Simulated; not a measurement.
# Ca on Pt(100): change of the work function, part 2 of 3

How does Ca on the hollow site change the work function of Pt(100) as the layer fills?

Plane-wave DFT, PBE, built-in PAW.

So far, work function, upper face (eV): step 2 (the clean slab) 5.66.

### 3. Adsorbate added, k-mesh 4×4×1, coverage 0.111 ML

System of this step: Ca/Pt(100). The cell holds 37 atoms: 36 Pt and 1 Ca. Cell: a = 8.316 Å, b = 8.316 Å, c = 26.485 Å, α = 90.0°, β = 90.0°, γ = 90.0°. Vacuum lies along c.

The clean slab as it ended is repeated in the plane and the adsorbate is set on one face; the cell's size fixes the coverage, and the k-mesh shrinks with it to keep the sampling density about even. Adsorbate and upper layers relax, since the dipole depends on the height.

Contents of input.yaml:

```yaml
crystal:
  lattice:
    - [8.3155757469, 0.0, 0.0]
    - [0.0, 8.3155757469, 0.0]
    - [0.0, 0.0, 26.485182896]
  atoms:
    - { symbol: Pt, position: [0.1666666667, 0.1666666667, 0.339812643] }
    - { symbol: Pt, position: [0.0, 0.0, 0.4138162852] }
    - { symbol: Pt, position: [0.1666666667, 0.1666666667, 0.4895211899] }
    - { symbol: Pt, position: [0.0, 0.0, 0.5640321207] }
    - { symbol: Pt, position: [0.1666666667, 0.5, 0.339812643] }
    - { symbol: Pt, position: [0.0, 0.3333333333, 0.4138162852] }
    - { symbol: Pt, position: [0.1666666667, 0.5, 0.4895211899] }
    - { symbol: Pt, position: [0.0, 0.3333333333, 0.5640321207] }
    - { symbol: Pt, position: [0.1666666667, 0.8333333333, 0.339812643] }
    - { symbol: Pt, position: [0.0, 0.6666666667, 0.4138162852] }
    - { symbol: Pt, position: [0.1666666667, 0.8333333333, 0.4895211899] }
    - { symbol: Pt, position: [0.0, 0.6666666667, 0.5640321207] }
    - { symbol: Pt, position: [0.5, 0.1666666667, 0.339812643] }
    - { symbol: Pt, position: [0.3333333333, 0.0, 0.4138162852] }
    - { symbol: Pt, position: [0.5, 0.1666666667, 0.4895211899] }
    - { symbol: Pt, position: [0.3333333333, 0.0, 0.5640321207] }
    - { symbol: Pt, position: [0.5, 0.5, 0.339812643] }
    - { symbol: Pt, position: [0.3333333333, 0.3333333333, 0.4138162852] }
    - { symbol: Pt, position: [0.5, 0.5, 0.4895211899] }
    - { symbol: Pt, position: [0.3333333333, 0.3333333333, 0.5640321207] }
    - { symbol: Pt, position: [0.5, 0.8333333333, 0.339812643] }
    - { symbol: Pt, position: [0.3333333333, 0.6666666667, 0.4138162852] }
    - { symbol: Pt, position: [0.5, 0.8333333333, 0.4895211899] }
    - { symbol: Pt, position: [0.3333333333, 0.6666666667, 0.5640321207] }
    - { symbol: Pt, position: [0.8333333333, 0.1666666667, 0.339812643] }
    - { symbol: Pt, position: [0.6666666667, 0.0, 0.4138162852] }
    - { symbol: Pt, position: [0.8333333333, 0.1666666667, 0.4895211899] }
    - { symbol: Pt, position: [0.6666666667, 0.0, 0.5640321207] }
    - { symbol: Pt, position: [0.8333333333, 0.5, 0.339812643] }
    - { symbol: Pt, position: [0.6666666667, 0.3333333333, 0.4138162852] }
    - { symbol: Pt, position: [0.8333333333, 0.5, 0.4895211899] }
    - { symbol: Pt, position: [0.6666666667, 0.3333333333, 0.5640321207] }
    - { symbol: Pt, position: [0.8333333333, 0.8333333333, 0.339812643] }
    - { symbol: Pt, position: [0.6666666667, 0.6666666667, 0.4138162852] }
    - { symbol: Pt, position: [0.8333333333, 0.8333333333, 0.4895211899] }
    - { symbol: Pt, position: [0.6666666667, 0.6666666667, 0.5640321207] }
    - { symbol: Ca, position: [0.1666666667, 0.1666666667, 0.660187357] }
kpoints:
  mp_grid: { grid: [4, 4, 1] }
hamiltonian:
  xc: pbe
scf:
  occupations: { method: fermi_dirac, width: 0.1 }
  convergence: { dr2_threshold: 1.0e-08 }
efield:
  axis: 3
  dipole_correction: true
  ramp_position: 0.97
  ramp_width: 0.06
relax:
  f_tol: 0.02
  max_steps: 60
  constraints:
    - { sites: [0, 1, 4, 5, 8, 9, 12, 13, 16, 17, 20, 21, 24, 25, 28, 29, 32, 33] }
output:
  write_potential: true
  write_density: true
  volumetric_format: npy
```

On the command line:

```bash
$ dft run input.yaml --threads 4 --pin off --max-ram 16384MiB --backend cpu --events-out ev --progress --plain --runs-dir out
```

Numbers of over 12 decimals in the logs are rounded to 6 here.

What it wrote:

```text
[...]
Crystal: 37 atoms, lattice volume = 1831.419 Å³
Basis set: ecut = 420 eV, 35825 PW (Γ), exchange–correlation on 120×120×360 points (8 copies of the dense FFT grid, shifted against one another)
Bands: 395, of which v1, the nominal top of the filled ones, is band 329 counted from 1 (328 counted from 0)
Symmetry: 8 space group operations
[...]
k-points: 6 of 16
[...]
SCF iter   1: F=—  HF=-452633.427528 eV  |F-HF|=—  |Δ(HF+E_count)|=         —  Δρ=8.70e-3  dr2=1.57e1  ethr=1.77e-3  p=0.801 e·Å  D=7.91e-2 V/Å  ΔV_dip=-2.10 eV  dr2_dipole=4.53e0  V_vac-E_F(+/−)=3.03/5.12 eV  ⟨swp⟩=7.8  Hψ=10290  notcnv=0  defer=98
[...]
SCF iter  13: F=-452633.092434 eV  HF=-452633.092434 eV  |F-HF|=1.62e-8  |Δ(HF+E_count)|=   8.27e-8  Δρ=2.88e-7  dr2=4.35e-9  ethr=1.52e-12  p=1.179 e·Å  D=1.16e-1 V/Å  ΔV_dip=-3.09 eV  dr2_dipole=3.00e-13  V_vac-E_F(+/−)=2.58/5.66 eV  ⟨swp⟩=9.0  Hψ=14669  notcnv=0
SCF 1 converged in 13 iterations: F = -452633.092434 eV  dr2 = 4.35e-9
[...]
relax step   1: F+E_penalty+E_count = -452633.09243422 eV  Δ(F+E_penalty+E_count) = +0.000e0 eV  max|allowed force component| = 2.356e0 eV/Å  Δτ_max = 0.0000 Å  (13 SCF iters, accepted)
[...]
SCF iter  12: F=-452633.580744 eV  HF=-452633.580744 eV  |F-HF|=1.62e-8  |Δ(HF+E_count)|=   2.83e-8  Δρ=2.39e-7  dr2=2.25e-9  ethr=1.52e-12  p=1.101 e·Å  D=1.09e-1 V/Å  ΔV_dip=-2.88 eV  dr2_dipole=4.12e-13  V_vac-E_F(+/−)=2.78/5.67 eV  ⟨swp⟩=9.0  Hψ=14700  notcnv=0
SCF 2 converged in 12 iterations: F = -452633.580744 eV  dr2 = 2.25e-9
relax step   2: F+E_penalty+E_count = -452633.58074410 eV  Δ(F+E_penalty+E_count) = -4.883e-1 eV  max|allowed force component| = 1.606e0 eV/Å  Δτ_max = 0.1965 Å  (12 SCF iters, accepted)
SCF iter   1: F=—  HF=-452633.823047 eV  |F-HF|=—  |Δ(HF+E_count)|=         —  Δρ=2.76e-3  dr2=7.69e-1  ethr=1.50e-3  p=1.101 e·Å  D=1.09e-1 V/Å  ΔV_dip=-2.88 eV  dr2_dipole=2.13e-1  V_vac-E_F(+/−)=2.80/5.68 eV  ⟨swp⟩=9.0  Hψ=7893  notcnv=0  defer=17
[...]
SCF iter  12: F=-452633.794864 eV  HF=-452633.794864 eV  |F-HF|=2.47e-8  |Δ(HF+E_count)|=   7.79e-8  Δρ=3.06e-7  dr2=5.38e-9  ethr=1.52e-12  p=0.978 e·Å  D=9.66e-2 V/Å  ΔV_dip=-2.56 eV  dr2_dipole=3.79e-10  V_vac-E_F(+/−)=3.11/5.67 eV  ⟨swp⟩=9.2  Hψ=15052  notcnv=0
SCF 3 converged in 12 iterations: F = -452633.794864 eV  dr2 = 5.38e-9
relax step   3: F+E_penalty+E_count = -452633.79486353 eV  Δ(F+E_penalty+E_count) = -2.141e-1 eV  max|allowed force component| = 3.152e-1 eV/Å  Δτ_max = 0.1949 Å  (12 SCF iters, accepted)
[...]
relax step   4: F+E_penalty+E_count = -452633.81197411 eV  Δ(F+E_penalty+E_count) = -1.711e-2 eV  max|allowed force component| = 9.490e-2 eV/Å  Δτ_max = 0.0919 Å  (12 SCF iters, accepted)
SCF iter   1: F=—  HF=-452633.815700 eV  |F-HF|=—  |Δ(HF+E_count)|=         —  Δρ=5.30e-4  dr2=7.42e-3  ethr=8.57e-6  p=0.931 e·Å  D=9.20e-2 V/Å  ΔV_dip=-2.44 eV  dr2_dipole=1.46e-4  V_vac-E_F(+/−)=3.23/5.67 eV  ⟨swp⟩=6.0  Hψ=6057  notcnv=0  defer=93
[...]
SCF iter  10: F=-452633.813613 eV  HF=-452633.813613 eV  |F-HF|=2.11e-8  |Δ(HF+E_count)|=   4.73e-8  Δρ=3.09e-7  dr2=6.44e-9  ethr=1.52e-12  p=0.938 e·Å  D=9.27e-2 V/Å  ΔV_dip=-2.45 eV  dr2_dipole=3.26e-10  V_vac-E_F(+/−)=3.21/5.67 eV  ⟨swp⟩=8.8  Hψ=14061  notcnv=0
SCF 5 converged in 10 iterations: F = -452633.813613 eV  dr2 = 6.44e-9
[...]
relax step   5: F+E_penalty+E_count = -452633.81361318 eV  Δ(F+E_penalty+E_count) = -1.639e-3 eV  max|allowed force component| = 6.242e-3 eV/Å  Δτ_max = 0.0187 Å  (10 SCF iters, accepted)
NSCF: frozen V_eff on 6 k-points
[...]
SCF converged after 10 iterations
Free energy (F): -452633.813613 eV
[...]
Internal energy: -452631.796992 eV  (E = F + TS)
E sigma→0 (E₀):  -452632.805303 eV
Entropy (-TS):   -2.016621 eV (-54.503 meV/atom)
Fermi energy:    3.937110 eV
Dipole field:    D = 0.092655 V/Å  (p = 0.937768 e·Å, saw-weighted, corrected)
Work function:   Φ+ = 3.2149 eV   Φ− = 5.6689 eV
[...]
--- Forces (eV/Å), atoms counted from 1 ---
  atom   1  Pt     0.00000000     0.00000000    -0.06836277
  atom   2  Pt     0.03570383     0.03570383     0.17970151
  atom   3  Pt     0.00000000     0.00000000    -0.00022251
  atom   4  Pt     0.00039857     0.00039857     0.00137146
  atom   5  Pt     0.00000000     0.00903046    -0.08128510
  atom   6  Pt     0.03570383    -0.03570383     0.17970151
  atom   7  Pt     0.00000000     0.00070744    -0.00561441
  atom   8  Pt     0.00039857    -0.00039857     0.00137146
  atom   9  Pt     0.00000000    -0.00903046    -0.08128510
  atom  10  Pt     0.01057530     0.00000000     0.08799670
  atom  11  Pt     0.00000000    -0.00070744    -0.00561441
  atom  12  Pt    -0.00044112     0.00000000    -0.00444016
  atom  13  Pt     0.00903046     0.00000000    -0.08128510
  atom  14  Pt    -0.03570383     0.03570383     0.17970151
  atom  15  Pt     0.00070744     0.00000000    -0.00561441
  atom  16  Pt    -0.00039857     0.00039857     0.00137146
  atom  17  Pt     0.01611204     0.01611204    -0.10088153
  atom  18  Pt    -0.03570383    -0.03570383     0.17970151
  atom  19  Pt     0.00007568     0.00007568    -0.00461426
  atom  20  Pt    -0.00039857    -0.00039857     0.00137146
  atom  21  Pt     0.01611204    -0.01611204    -0.10088153
  atom  22  Pt    -0.01057530     0.00000000     0.08799670
  atom  23  Pt     0.00007568    -0.00007568    -0.00461426
  atom  24  Pt     0.00044112     0.00000000    -0.00444016
  atom  25  Pt    -0.00903046     0.00000000    -0.08128510
  atom  26  Pt     0.00000000     0.01057530     0.08799670
  atom  27  Pt    -0.00070744     0.00000000    -0.00561441
  atom  28  Pt     0.00000000    -0.00044112    -0.00444016
  atom  29  Pt    -0.01611204     0.01611204    -0.10088153
  atom  30  Pt     0.00000000    -0.01057530     0.08799670
  atom  31  Pt    -0.00007568     0.00007568    -0.00461426
  atom  32  Pt     0.00000000     0.00044112    -0.00444016
  atom  33  Pt    -0.01611204    -0.01611204    -0.10088153
  atom  34  Pt    -0.00000000     0.00000000    -0.21760190
  atom  35  Pt    -0.00007568    -0.00007568    -0.00461426
  atom  36  Pt    -0.00000000     0.00000000    -0.00624165
  atom  37  Ca     0.00000000     0.00000000     0.00346910
  max |Σ_I F_I| component: 2.29e-5 eV/Å
--- Band table (eV; the first three rows and the last of 6) ---
  k-point 0: bands = [... 325 lower, 3.5690, 3.6021, 3.7915, 3.8272, 3.8646, 3.8646, 3.8722, 3.9145, ... 62 higher]
  k-point 1: bands = [... 325 lower, 3.8247, 3.8551, 3.8896, 3.8945, 3.8989, 3.9290, 3.9534, 3.9588, ... 62 higher]
  k-point 2: bands = [... 325 lower, 3.8603, 3.8669, 3.9090, 3.9130, 3.9301, 3.9375, 3.9458, 4.0434, ... 62 higher]
  k-point 5: bands = [... 325 lower, 3.9511, 3.9692, 3.9707, 4.0670, 4.0670, 4.0919, 4.0960, 4.3902, ... 62 higher]
--- Relaxed structure (5 steps of the walk, 5 accepted, 0 SCFs on fresh bases) ---
  F+E_penalty+E_count = -452633.81361318 eV   max|allowed force component| = 6.242e-3 eV/Å
  atoms:
    - { symbol: Pt, position: [0.166667, 0.166667, 0.339812643] }
    - { symbol: Pt, position: [1.6666659794015235e-11, 1.6666659794015235e-11, 0.4138162852] }
    - { symbol: Pt, position: [0.166667, 0.166667, 0.490824] }
    - { symbol: Pt, position: [-0.00221316, -0.00221316, 0.565931] }
    - { symbol: Pt, position: [0.166667, 0.500000, 0.339812643] }
    - { symbol: Pt, position: [1.6666659794015235e-11, 0.333333, 0.4138162852] }
    - { symbol: Pt, position: [0.166667, 0.499577, 0.489964] }
    - { symbol: Pt, position: [-0.00221316, 0.335546, 0.565931] }
    - { symbol: Pt, position: [0.166667, 0.833333, 0.339812643] }
    - { symbol: Pt, position: [1.6666659794015235e-11, 0.666667, 0.4138162852] }
    - { symbol: Pt, position: [0.166667, 0.833757, 0.489964] }
    - { symbol: Pt, position: [-0.000672109, 0.666667, 0.564405] }
    - { symbol: Pt, position: [0.500000, 0.166667, 0.339812643] }
    - { symbol: Pt, position: [0.333333, 1.6666659794015235e-11, 0.4138162852] }
    - { symbol: Pt, position: [0.499577, 0.166667, 0.489964] }
    - { symbol: Pt, position: [0.335546, -0.00221316, 0.565931] }
    - { symbol: Pt, position: [0.500000, 0.500000, 0.339812643] }
    - { symbol: Pt, position: [0.333333, 0.333333, 0.4138162852] }
    - { symbol: Pt, position: [0.500271, 0.500271, 0.489368] }
    - { symbol: Pt, position: [0.335546, 0.335546, 0.565931] }
    - { symbol: Pt, position: [0.500000, 0.833333, 0.339812643] }
    - { symbol: Pt, position: [0.333333, 0.666667, 0.4138162852] }
    - { symbol: Pt, position: [0.500271, 0.833063, 0.489368] }
    - { symbol: Pt, position: [0.334005, 0.666667, 0.564405] }
    - { symbol: Pt, position: [0.833333, 0.166667, 0.339812643] }
    - { symbol: Pt, position: [0.666667, 1.6666659794015235e-11, 0.4138162852] }
    - { symbol: Pt, position: [0.833757, 0.166667, 0.489964] }
    - { symbol: Pt, position: [0.666667, -0.000672109, 0.564405] }
    - { symbol: Pt, position: [0.833333, 0.500000, 0.339812643] }
    - { symbol: Pt, position: [0.666667, 0.333333, 0.4138162852] }
    - { symbol: Pt, position: [0.833063, 0.500271, 0.489368] }
    - { symbol: Pt, position: [0.666667, 0.334005, 0.564405] }
    - { symbol: Pt, position: [0.833333, 0.833333, 0.339812643] }
    - { symbol: Pt, position: [0.666667, 0.666667, 0.4138162852] }
    - { symbol: Pt, position: [0.833063, 0.833063, 0.489368] }
    - { symbol: Pt, position: [0.666667, 0.666667, 0.564371] }
    - { symbol: Ca, position: [0.166667, 0.166667, 0.642644] }
```

Run time: 14 min. Hardware: 4 threads of Arm Neoverse V2, shared host; peak memory 12 GiB.

Step by step:

| step | energy less that of the first step (eV) | largest force component (eV/Å) |
| --- | --- | --- |
| 1 | 0.0000 | 2.3561 |
| 2 | -0.4883 | 1.6059 |
| 3 | -0.7024 | 0.3152 |
| 4 | -0.7195 | 0.0949 |
| 5 | -0.7212 | 0.0062 |

Forces are held to the 8 operations that the run works with; a distortion that breaks them can't arise in this run.

The atoms that moved most (Å):

| atom | dx | dy | dz | length |
| --- | --- | --- | --- | --- |
| Ca37 | 0.000 | 0.000 | -0.465 | 0.465 |
| Pt4 | -0.018 | -0.018 | 0.050 | 0.057 |
| Pt16 | 0.018 | -0.018 | 0.050 | 0.057 |
| Pt8 | -0.018 | 0.018 | 0.050 | 0.057 |
| Pt20 | 0.018 | 0.018 | 0.050 | 0.057 |
| Pt3 | 0.000 | 0.000 | 0.035 | 0.035 |
| Pt7 | 0.000 | -0.004 | 0.012 | 0.012 |
| Pt15 | -0.004 | 0.000 | 0.012 | 0.012 |

Final coordinates:

```cif
data_structure
_symmetry_space_group_name_H-M 'P 1'
_symmetry_Int_Tables_number 1
_cell_length_a 8.3156
_cell_length_b 8.3156
_cell_length_c 26.4852
_cell_angle_alpha 90.000
_cell_angle_beta 90.000
_cell_angle_gamma 90.000
_cell_volume 1831.42
loop_
_atom_site_label
_atom_site_type_symbol
_atom_site_fract_x
_atom_site_fract_y
_atom_site_fract_z
_atom_site_occupancy
Pt1 Pt 0.16667 0.16667 0.33981 1
Pt2 Pt 0.00000 0.00000 0.41382 1
Pt3 Pt 0.16667 0.16667 0.49082 1
Pt4 Pt 0.99779 0.99779 0.56593 1
Pt5 Pt 0.16667 0.50000 0.33981 1
Pt6 Pt 0.00000 0.33333 0.41382 1
Pt7 Pt 0.16667 0.49958 0.48996 1
Pt8 Pt 0.99779 0.33555 0.56593 1
Pt9 Pt 0.16667 0.83333 0.33981 1
Pt10 Pt 0.00000 0.66667 0.41382 1
Pt11 Pt 0.16667 0.83376 0.48996 1
Pt12 Pt 0.99933 0.66667 0.56441 1
Pt13 Pt 0.50000 0.16667 0.33981 1
Pt14 Pt 0.33333 0.00000 0.41382 1
Pt15 Pt 0.49958 0.16667 0.48996 1
Pt16 Pt 0.33555 0.99779 0.56593 1
Pt17 Pt 0.50000 0.50000 0.33981 1
Pt18 Pt 0.33333 0.33333 0.41382 1
Pt19 Pt 0.50027 0.50027 0.48937 1
Pt20 Pt 0.33555 0.33555 0.56593 1
Pt21 Pt 0.50000 0.83333 0.33981 1
Pt22 Pt 0.33333 0.66667 0.41382 1
Pt23 Pt 0.50027 0.83306 0.48937 1
Pt24 Pt 0.33401 0.66667 0.56441 1
Pt25 Pt 0.83333 0.16667 0.33981 1
Pt26 Pt 0.66667 0.00000 0.41382 1
Pt27 Pt 0.83376 0.16667 0.48996 1
Pt28 Pt 0.66667 0.99933 0.56441 1
Pt29 Pt 0.83333 0.50000 0.33981 1
Pt30 Pt 0.66667 0.33333 0.41382 1
Pt31 Pt 0.83306 0.50027 0.48937 1
Pt32 Pt 0.66667 0.33401 0.56441 1
Pt33 Pt 0.83333 0.83333 0.33981 1
Pt34 Pt 0.66667 0.66667 0.41382 1
Pt35 Pt 0.83306 0.83306 0.48937 1
Pt36 Pt 0.66667 0.66667 0.56437 1
Ca37 Ca 0.16667 0.16667 0.64264 1
```

Numbers from this step:

- energy at zero smearing: -452632.8053 eV
- work function, upper face: 3.215 eV
- work function, lower face: 5.669 eV
- dipole along the normal: 0.9378 e·Å
- step between the vacuum levels: -2.454 eV

Running mean over 1.96 Å of the planar mean; the ramp of the sawtooth is left out. The electron's electrostatic potential energy less the Fermi level by z:

| z (Å) | electron's electrostatic potential energy less the Fermi level (eV) |
| --- | --- |
| 4 | 5.67 |
| 5 | 5.67 |
| 6 | 5.63 |
| 7 | 4.96 |
| 8 | -3.02 |
| 9 | -11.3 |
| 10 | -12.0 |
| 11 | -12.1 |
| 12 | -11.6 |
| 13 | -12.0 |
| 14 | -11.6 |
| 15 | -11.2 |
| 16 | -3.56 |
| 17 | 2.52 |
| 18 | 2.82 |
| 19 | 3.18 |
| 20 | 3.21 |
| 21 | 3.21 |
| 22 | 3.21 |
| 23 | 3.21 |

The relaxation took 5 steps and lowered the energy by 0.72 eV; the largest force on the free atoms ends at 0.0062 eV/Å.

The covered face has 3.21 eV, -2.44 eV against the clean one; the bare back face has moved by +0.02 eV, a measure of how thin the slab is.

(Part 2 of 3 ends here.)

[Logs are printed without paths, hosts, clocks, repeated set-up lines and the standing remarks that a program may print on its own settings, such as how far it seeks lower states.]

[Hosts, paths, dates, database ids (printed as entryN), source tags and the programs' standing remarks are cut or masked in the printed files.]

[Maps of the electrostatic potential energy from the program leave out the sawtooth potential of an applied field or a dipole correction, so their vacuum need not be flat; planar profiles and work functions include it.]
